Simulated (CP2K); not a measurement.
# NEXAFS of acetyl chloride from linear-response TDDFT, part 2 of 3

Where do the core excitations of acetyl chloride lie (C K and Cl L₂,₃ edges), and which settings decide that?

CP2K 2026.2; core excitations of acetyl chloride by linear-response TDDFT with core-valence separation.

So far. Step 2 (Relaxing the start structure): The optimisation converged. Bond lengths (Å): C1–C2 1.499, C2–Cl3 1.824, C2–O4 1.197, C–H 1.095 to 1.098. Step 4 (GW2X correction, C K edge): Against PBEh(45%) in aug-pc-1, the leading lines move by +6.19 eV (C1, to 290.43) and +6.19 eV (C2, to 288.99).

### Step 5. Cl L₂,₃ edge, PBEh(45%), aug-pc-1

Level of this step: core excitations by linear-response TDDFT with core-valence separation, all-electron GAPW, PBEh(45%), spin-orbit coupling (CP2K).

One atom of each bonding pattern is excited: Cl3 (bonded to C).

The input, run.inp:

```
&GLOBAL
  PROJECT mol
  RUN_TYPE ENERGY
  PRINT_LEVEL LOW
  PREFERRED_DIAG_LIBRARY SCALAPACK
&END GLOBAL
&FORCE_EVAL
  &DFT
    BASIS_SET_FILE_NAME EMSL_BASIS_SETS
    POTENTIAL_FILE_NAME POTENTIAL
    AUTO_BASIS RI_XAS MEDIUM
    CHARGE 0
    &MGRID
      CUTOFF 300
      REL_CUTOFF 50
      NGRIDS 5
    &END MGRID
    &QS
      METHOD GAPW
    &END QS
    &POISSON
      PERIODIC NONE
      PSOLVER WAVELET
    &END POISSON
    &SCF
      SCF_GUESS ATOMIC
      EPS_SCF 1.0E-07
      MAX_SCF 60
    &END SCF
    &RELATIVISTIC
      METHOD ZORA
      ZORA_TYPE MP
      TRANSFORMATION ATOM
    &END RELATIVISTIC
    &XC
      &XC_FUNCTIONAL
        &HYB_GGA_XC_PBEH
          _BETA 0.45
        &END HYB_GGA_XC_PBEH
      &END XC_FUNCTIONAL
      &HF
        FRACTION 0.45
        &MEMORY
          MAX_MEMORY 3600
        &END MEMORY
      &END HF
    &END XC
    &XAS_TDP
      &DONOR_STATES
        DEFINE_EXCITED BY_INDEX
        ATOM_LIST 3
        STATE_TYPES 2p
        N_SEARCH 8
        LOCALIZE
      &END DONOR_STATES
      TAMM_DANCOFF T
      N_EXCITED 16
      EXCITATIONS RCS_SINGLET
      EXCITATIONS RCS_TRIPLET
      SOC
      GRID Cl 150 200
      &KERNEL
        RI_REGION 3
        &XC_FUNCTIONAL
          &HYB_GGA_XC_PBEH
            _BETA 0.45
          &END HYB_GGA_XC_PBEH
        &END XC_FUNCTIONAL
        &EXACT_EXCHANGE
          FRACTION 0.45
        &END EXACT_EXCHANGE
      &END KERNEL
    &END XAS_TDP
    &LOCALIZE
    &END LOCALIZE
  &END DFT
  &SUBSYS
    &CELL
      ABC 12 12 12
      PERIODIC NONE
    &END CELL
    &TOPOLOGY
      &CENTER_COORDINATES
      &END CENTER_COORDINATES
    &END TOPOLOGY
    &COORD
      C    -0.669987   -0.187880   -0.037636
      C     0.698268    0.424474   -0.056788
      Cl    1.955460   -0.688276    0.655215
      O     1.014568    1.502394   -0.471450
      H    -0.945132   -0.454465    0.990895
      H    -0.661814   -1.117267   -0.622399
      H    -1.391363    0.521020   -0.457837
    &END COORD
    &KIND C
      BASIS_SET aug-pc-1
      POTENTIAL ALL
    &END KIND
    &KIND Cl
      BASIS_SET aug-pc-1
      POTENTIAL ALL
    &END KIND
    &KIND O
      BASIS_SET aug-pc-1
      POTENTIAL ALL
    &END KIND
    &KIND H
      BASIS_SET aug-pc-1
      POTENTIAL ALL
    &END KIND
  &END SUBSYS
&END FORCE_EVAL
```

The run is started by

```console
> OMP_NUM_THREADS=2 cp2k.psmp -i run.inp -o run.out
```

Numbers of over 12 decimals in the logs are rounded to 6 here.

Output:

```text
 [... SCF ...]
 Total energy:                                              -615.273804
 [...]
  # Start of calculations for donor state of type 2p for atom   3 of kind Cl
    The following localized MO(s) have been associated with the donor state(s)
    based on the overlap with the components of a minimal STO basis:
                                             Spin   MO index     overlap(sum)
                                                1          6          1.68308
[...]
1         8      1.001
    Calculations done:
    First singlet XAS excitation energy (eV):                199.559333
    First triplet XAS excitation energy (eV):                199.337135
    First SOC XAS excitation energy (eV):                    198.814975
  !===========================================================================!
  !     End of TDDFPT driven X-rays absorption spectroscopy calculations      !
  !===========================================================================!
 ENERGY| Total FORCE_EVAL ( QS ) energy [hartree]           -615.273804
```

Elapsed: 68 s, on 2 threads of Intel Xeon Platinum 8259CL at 2.50GHz (Skylake/Cascade Lake), shared host; peak memory 1.3 GiB; 1.8 min of CPU time.

123 basis functions. The leading line of an atom is its first one with 35 % of the strongest within 2.5 eV of its lowest line over the strength cut. The first lines with a strength over 0.0003, states within 0.01 eV together:

| atom | energy (eV) | states | strength, one atom |
| --- | --- | --- | --- |
| Cl3 (bonded to C) | 198.96 | 2 | 0.0061 |
|  | 199.69 | 1 | 0.0004 |
|  | 200.48 | 2 | 0.0041 |
|  | 201.45 | 2 | 0.0006 |
|  | 201.56 | 3 | 0.0003 |
|  | 201.60 | 1 | 0.0015 |
|  | 202.47 | 2 | 0.0004 |

Broadened with Gaussians of full width 0.5 eV, alike atoms added (oscillator strength per eV; rows of zeros left out):

| E (eV) | sum |
| --- | --- |
| 198.50 | 0.001 |
| 198.75 | 0.007 |
| 199.00 | 0.011 |
| 199.25 | 0.005 |
| 199.50 | 0.001 |
| 199.75 | 0.001 |
| 200.00 | 0.001 |
| 200.25 | 0.004 |
| 200.50 | 0.008 |
| 200.75 | 0.004 |
| 201.00 | 0.001 |
| 201.25 | 0.002 |
| 201.50 | 0.005 |
| 201.75 | 0.003 |
| 202.00 | 0.001 |
| 202.25 | 0.001 |
| 202.50 | 0.002 |
| 202.75 | 0.002 |
| 203.00 | 0.003 |
| 203.25 | 0.003 |
| 203.50 | 0.002 |
| 203.75 | 0.002 |
| 204.00 | 0.003 |
| 204.25 | 0.004 |
| 204.50 | 0.005 |
| 204.75 | 0.006 |
| 205.00 | 0.005 |
| 205.25 | 0.002 |
| 205.50 | 0.001 |
| 205.75 | 0.002 |
| 206.00 | 0.002 |
| 206.25 | 0.003 |
| 206.50 | 0.003 |

### Step 6. GW2X correction, Cl L₂,₃ edge

Changed: GW2X switched on. The orbitals of the earlier run with this functional and basis are copied in, so most of the SCF is skipped.

Changes to run.inp since step 5:

```diff
@@ -25,3 +25,3 @@
     &SCF
-      SCF_GUESS ATOMIC
+      SCF_GUESS RESTART
       EPS_SCF 1.0E-07
@@ -72,2 +72,4 @@
       &END KERNEL
+      &GW2X
+      &END GW2X
     &END XAS_TDP
```

Output:

```text
 [... SCF ...]
 Total energy:                                              -615.273804
 [...]
  # Start of calculations for donor state of type 2p for atom   3 of kind Cl
    The following localized MO(s) have been associated with the donor state(s)
    based on the overlap with the components of a minimal STO basis:
                                             Spin   MO index     overlap(sum)
                                                1          6          1.68308
[...]
First SOC XAS excitation energy (eV):                    202.255996
    Ionization potentials for XPS (GW2X + SOC):              208.393762
                                                             206.936372
                                                             206.826783
  !===========================================================================!
  !     End of TDDFPT driven X-rays absorption spectroscopy calculations      !
  !===========================================================================!
 ENERGY| Total FORCE_EVAL ( QS ) energy [hartree]           -613.936260
```

Run time: 24 s. Hardware: 2 threads; peak memory 1.2 GiB; 36 s of CPU time.

The closing ENERGY line (-613.936 Ha) differs from the SCF total energy (-615.274 Ha); it is printed after the GW2X step and isn't used here.

The lowest line over the strength cut lies at 202.44 eV, against 198.96 eV (PBEh(45%), aug-pc-1).

Core ionisation energies at this level: Cl3 206.83/206.94/208.39 eV; the 2p½ level lies 1.51 eV above the 2p3/2 pair.

### Step 7. Another functional, C K edge

Changed: functional from PBEh(45%) to PBE0.

The input, run.inp:

```
&GLOBAL
  PROJECT mol
  RUN_TYPE ENERGY
  PRINT_LEVEL LOW
  PREFERRED_DIAG_LIBRARY SCALAPACK
&END GLOBAL
&FORCE_EVAL
  &DFT
    BASIS_SET_FILE_NAME EMSL_BASIS_SETS
    POTENTIAL_FILE_NAME POTENTIAL
    AUTO_BASIS RI_XAS MEDIUM
    CHARGE 0
    &MGRID
      CUTOFF 300
      REL_CUTOFF 50
      NGRIDS 5
    &END MGRID
    &QS
      METHOD GAPW
    &END QS
    &POISSON
      PERIODIC NONE
      PSOLVER WAVELET
    &END POISSON
    &SCF
      SCF_GUESS ATOMIC
      EPS_SCF 1.0E-07
      MAX_SCF 60
    &END SCF
    &XC
      &XC_FUNCTIONAL
        &HYB_GGA_XC_PBEH
        &END HYB_GGA_XC_PBEH
      &END XC_FUNCTIONAL
      &HF
        FRACTION 0.25
        &MEMORY
          MAX_MEMORY 3600
        &END MEMORY
      &END HF
    &END XC
    &XAS_TDP
      &DONOR_STATES
        DEFINE_EXCITED BY_INDEX
        ATOM_LIST 1 2
        STATE_TYPES 1s 1s
        N_SEARCH 8
        LOCALIZE
      &END DONOR_STATES
      TAMM_DANCOFF T
      N_EXCITED 30
      GRID C 150 200
      &KERNEL
        RI_REGION 3
        &XC_FUNCTIONAL
          &HYB_GGA_XC_PBEH
          &END HYB_GGA_XC_PBEH
        &END XC_FUNCTIONAL
        &EXACT_EXCHANGE
          FRACTION 0.25
        &END EXACT_EXCHANGE
      &END KERNEL
    &END XAS_TDP
    &LOCALIZE
    &END LOCALIZE
  &END DFT
  &SUBSYS
    &CELL
      ABC 12 12 12
      PERIODIC NONE
    &END CELL
    &TOPOLOGY
      &CENTER_COORDINATES
      &END CENTER_COORDINATES
    &END TOPOLOGY
    &COORD
      C    -0.669987   -0.187880   -0.037636
      C     0.698268    0.424474   -0.056788
      Cl    1.955460   -0.688276    0.655215
      O     1.014568    1.502394   -0.471450
      H    -0.945132   -0.454465    0.990895
      H    -0.661814   -1.117267   -0.622399
      H    -1.391363    0.521020   -0.457837
    &END COORD
    &KIND C
      BASIS_SET aug-pc-1
      POTENTIAL ALL
    &END KIND
    &KIND Cl
      BASIS_SET aug-pc-1
      POTENTIAL ALL
    &END KIND
    &KIND O
      BASIS_SET aug-pc-1
      POTENTIAL ALL
    &END KIND
    &KIND H
      BASIS_SET aug-pc-1
      POTENTIAL ALL
    &END KIND
  &END SUBSYS
&END FORCE_EVAL
```

Output:

```text
 [... SCF ...]
 Total energy:                                              -613.107791
 [...]
  # Start of calculations for donor state of type 1s for atom   1 of kind C
    The following localized MO(s) have been associated with the donor state(s)
    based on the overlap with the components of a minimal STO basis:
                                             Spin   MO index     overlap(sum)
                                                1          4          0.99508
[...]
Mulliken population analysis retricted to the associated MO(s) yields:
                                                  Spin  MO index     charge
                                                     1         3      0.993
    Calculations done:
    First singlet XAS excitation energy (eV):                277.811157
  !===========================================================================!
  !     End of TDDFPT driven X-rays absorption spectroscopy calculations      !
  !===========================================================================!
 ENERGY| Total FORCE_EVAL ( QS ) energy [hartree]           -613.107791
```

Run time: 70 s. Hardware: 2 threads; peak memory 1.3 GiB; 1.9 min of CPU time.

Against PBEh(45%) in aug-pc-1, the leading line moves by -4.99 eV, to 277.81 eV; the strength of C2's goes from 0.0781 to 0.0663. For C1 the rule picks another line of the list in the two runs, so no shift is given. The next line of C2 over the strength cut lies 2.45 eV higher, against 2.82.

### Step 8. Another functional, Cl L₂,₃ edge

Changed: functional from PBEh(45%) to PBE0.

Changes to run.inp since step 5:

```diff
@@ -37,3 +37,2 @@
         &HYB_GGA_XC_PBEH
-          _BETA 0.45
         &END HYB_GGA_XC_PBEH
@@ -41,3 +40,3 @@
       &HF
-        FRACTION 0.45
+        FRACTION 0.25
         &MEMORY
@@ -65,3 +64,2 @@
           &HYB_GGA_XC_PBEH
-            _BETA 0.45
           &END HYB_GGA_XC_PBEH
@@ -69,3 +67,3 @@
         &EXACT_EXCHANGE
-          FRACTION 0.45
+          FRACTION 0.25
         &END EXACT_EXCHANGE
```

Output:

```text
 [... SCF ...]
 Total energy:                                              -615.244496
 [...]
  # Start of calculations for donor state of type 2p for atom   3 of kind Cl
    The following localized MO(s) have been associated with the donor state(s)
    based on the overlap with the components of a minimal STO basis:
                                             Spin   MO index     overlap(sum)
                                                1          6          1.68295
[...]
1         8      1.000
    Calculations done:
    First singlet XAS excitation energy (eV):                194.844599
    First triplet XAS excitation energy (eV):                194.818920
    First SOC XAS excitation energy (eV):                    194.295545
  !===========================================================================!
  !     End of TDDFPT driven X-rays absorption spectroscopy calculations      !
  !===========================================================================!
 ENERGY| Total FORCE_EVAL ( QS ) energy [hartree]           -615.244496
```

It took 66 s on 2 threads; peak memory 1.3 GiB; 1.8 min of CPU time.

The lowest line over the strength cut lies at 194.46 eV, against 198.96 eV (PBEh(45%), aug-pc-1).

### Step 9. Another basis, C K edge

Changed: basis from aug-pc-1 to pc-2.

The input, run.inp:

```
&GLOBAL
  PROJECT mol
  RUN_TYPE ENERGY
  PRINT_LEVEL LOW
  PREFERRED_DIAG_LIBRARY SCALAPACK
&END GLOBAL
&FORCE_EVAL
  &DFT
    BASIS_SET_FILE_NAME EMSL_BASIS_SETS
    POTENTIAL_FILE_NAME POTENTIAL
    AUTO_BASIS RI_XAS MEDIUM
    CHARGE 0
    &MGRID
      CUTOFF 300
      REL_CUTOFF 50
      NGRIDS 5
    &END MGRID
    &QS
      METHOD GAPW
    &END QS
    &POISSON
      PERIODIC NONE
      PSOLVER WAVELET
    &END POISSON
    &SCF
      SCF_GUESS ATOMIC
      EPS_SCF 1.0E-07
      MAX_SCF 60
    &END SCF
    &XC
      &XC_FUNCTIONAL
        &HYB_GGA_XC_PBEH
          _BETA 0.45
        &END HYB_GGA_XC_PBEH
      &END XC_FUNCTIONAL
      &HF
        FRACTION 0.45
        &MEMORY
          MAX_MEMORY 3600
        &END MEMORY
      &END HF
    &END XC
    &XAS_TDP
      &DONOR_STATES
        DEFINE_EXCITED BY_INDEX
        ATOM_LIST 1 2
        STATE_TYPES 1s 1s
        N_SEARCH 8
        LOCALIZE
      &END DONOR_STATES
      TAMM_DANCOFF T
      N_EXCITED 30
      GRID C 150 200
      &KERNEL
        RI_REGION 3
        &XC_FUNCTIONAL
          &HYB_GGA_XC_PBEH
            _BETA 0.45
          &END HYB_GGA_XC_PBEH
        &END XC_FUNCTIONAL
        &EXACT_EXCHANGE
          FRACTION 0.45
        &END EXACT_EXCHANGE
      &END KERNEL
    &END XAS_TDP
    &LOCALIZE
    &END LOCALIZE
  &END DFT
  &SUBSYS
    &CELL
      ABC 12 12 12
      PERIODIC NONE
    &END CELL
    &TOPOLOGY
      &CENTER_COORDINATES
      &END CENTER_COORDINATES
    &END TOPOLOGY
    &COORD
      C    -0.669987   -0.187880   -0.037636
      C     0.698268    0.424474   -0.056788
      Cl    1.955460   -0.688276    0.655215
      O     1.014568    1.502394   -0.471450
      H    -0.945132   -0.454465    0.990895
      H    -0.661814   -1.117267   -0.622399
      H    -1.391363    0.521020   -0.457837
    &END COORD
    &KIND C
      BASIS_SET pc-2
      POTENTIAL ALL
    &END KIND
    &KIND Cl
      BASIS_SET pc-2
      POTENTIAL ALL
    &END KIND
    &KIND O
      BASIS_SET pc-2
      POTENTIAL ALL
    &END KIND
    &KIND H
      BASIS_SET pc-2
      POTENTIAL ALL
    &END KIND
  &END SUBSYS
&END FORCE_EVAL
```

Output:

```text
 [... SCF ...]
 Total energy:                                              -613.241430
 [...]
  # Start of calculations for donor state of type 1s for atom   1 of kind C
    The following localized MO(s) have been associated with the donor state(s)
    based on the overlap with the components of a minimal STO basis:
                                             Spin   MO index     overlap(sum)
                                                1          4          0.99807
[...]
Mulliken population analysis retricted to the associated MO(s) yields:
                                                  Spin  MO index     charge
                                                     1         3      0.999
    Calculations done:
    First singlet XAS excitation energy (eV):                282.791931
  !===========================================================================!
  !     End of TDDFPT driven X-rays absorption spectroscopy calculations      !
  !===========================================================================!
 ENERGY| Total FORCE_EVAL ( QS ) energy [hartree]           -613.241430
```

Run time: 77 s. Hardware: 2 threads; peak memory 1.6 GiB; 2.1 min of CPU time.

Against PBEh(45%) in aug-pc-1, the leading lines move by +0.05 eV (C1, to 284.29) and -0.01 eV (C2, to 282.79); the strength of C1's goes from 0.0194 to 0.0235. The next line of C1 over the strength cut lies 1.06 eV higher, against 0.05.

| atom | energy (eV) | states | strength, one atom |
| --- | --- | --- | --- |
| C1 (bonded to C and 3 H) | 284.29 | 1 | 0.0235 |
|  | 285.35 | 1 | 0.0370 |
|  | 285.42 | 1 | 0.0396 |
|  | 288.18 | 1 | 0.0057 |
| C2 (bonded to C, Cl and O) | 282.79 | 1 | 0.0779 |
|  | 285.64 | 1 | 0.0591 |
|  | 290.54 | 1 | 0.0252 |
|  | 291.88 | 1 | 0.0067 |

[end of part 2 of 3]

[Banner, clock and machine lines of the logs are left out without a mark of their own.]

[Logs are printed without paths, hosts, clocks, repeated set-up lines and the standing remarks that a program may print on its own settings, such as how far it seeks lower states.]

[Hosts, paths, dates, database ids (printed as entryN), source tags and the programs' standing remarks are cut or masked in the printed files.]
